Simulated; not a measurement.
Rows from a G0W0 calculation on CF (chair monolayer) (G0W0 on PBEsol, plane waves, PAW; PAW set soft_1; 6×6×1 mesh, 57 empty bands, screening to 28 eV, PAW set soft_1 files), in eV. Spin-orbit coupling is left out.

| row | Σx | Σc | Vxc | Z |
| --- | --- | --- | --- | --- |
| A | -11.16 | -3.17 | -16.86 | 0.86 |
| B | -25.59 | 3.06 | -21.03 | 0.85 |
| C | -0.71 | -0.84 | -1.85 | 0.96 |

Q: Which rows are filled states and which are empty ones, and how can one tell?

Filled: B. Empty: A and C. The sign of Σc tells: for a filled state bare exchange, which holds its interaction with itself, lies below Vxc (Σx − Vxc is -4.6 eV or lower here) and screening gives part back as a positive Σc. For an empty state Σx lies above Vxc (+1.1 eV or more) and the Coulomb hole leaves Σc negative.

Measured cost: 3.5 s on 8 threads of Arm Neoverse V1, shared host (G0W0, PBEsol, CF, 4 atoms, k-mesh 6×6×1, cutoff 420 eV, 57 empty bands, screening cutoff 28 eV, contour deformation).

[Runs of the session that timed out or met a known fault of the program may be left out.]

[Cells called generated may have been cut or substituted from an entry of the Crystallography Open Database or the Materials Project.]

[Hosts, paths, dates, database ids (printed as entryN), source tags and the programs' standing remarks are cut or masked in the printed files.]
